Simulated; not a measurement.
Computed results, one entry a study.

## Ni wire along [110], 19 atoms a period: bands along the axis

The cell holds 19 atoms: 19 Ni. Its edges and angles: a = 13.840 Å, b = 16.756 Å, c = 2.430 Å, α = 90.0°, β = 90.0°, γ = 90.0°. Vacuum lies along a and b. The structure's axis is c.

| Property | Result |
| --- | --- |
| method | DFT PBE, plane waves, PAW; relaxation of a wire's period; PAW set soft_1 (and 1 further level or step) |
| program | unnamed code |
| settings of one run | cutoff 420 eV, 1×1×33 k-mesh, Fermi-Dirac occupations, smearing width 0.05 eV, collinear spin, PAW set soft 1, starting moments on Ni, summing to 15.2 μB |
| cost | 2 runs, 29 min in all on 4 threads of Arm Neoverse V1, shared host (the runs of this entry) |
| notes | The run is spin-polarised, with a total moment of 13.47 μB a cell (absolute 15.24). Values taken over the cell’s volume include its vacuum. No search over magnetic orders was made; another may lie lower. |
| cell length, PBE | 2.430 Å |
| absolute moment, PBE | 15.2 μB |
| ballistic conductance by band crossings, a lower bound, PBE | 17 G₀ |

Under PBE the cell's length is 2.43 Å, the absolute moment is 15.24 μB a cell, and the bands cross the Fermi level 34 times between Γ and Z, which gives a perfect wire at least 17 G₀ (opposite crossings within one step of the path cancel in such a count). In the perfect wire the moments were started parallel, and no opposed start was run.

[Hosts, paths, dates, database ids (printed as entryN), source tags and the programs' standing remarks are cut or masked in the printed files.]
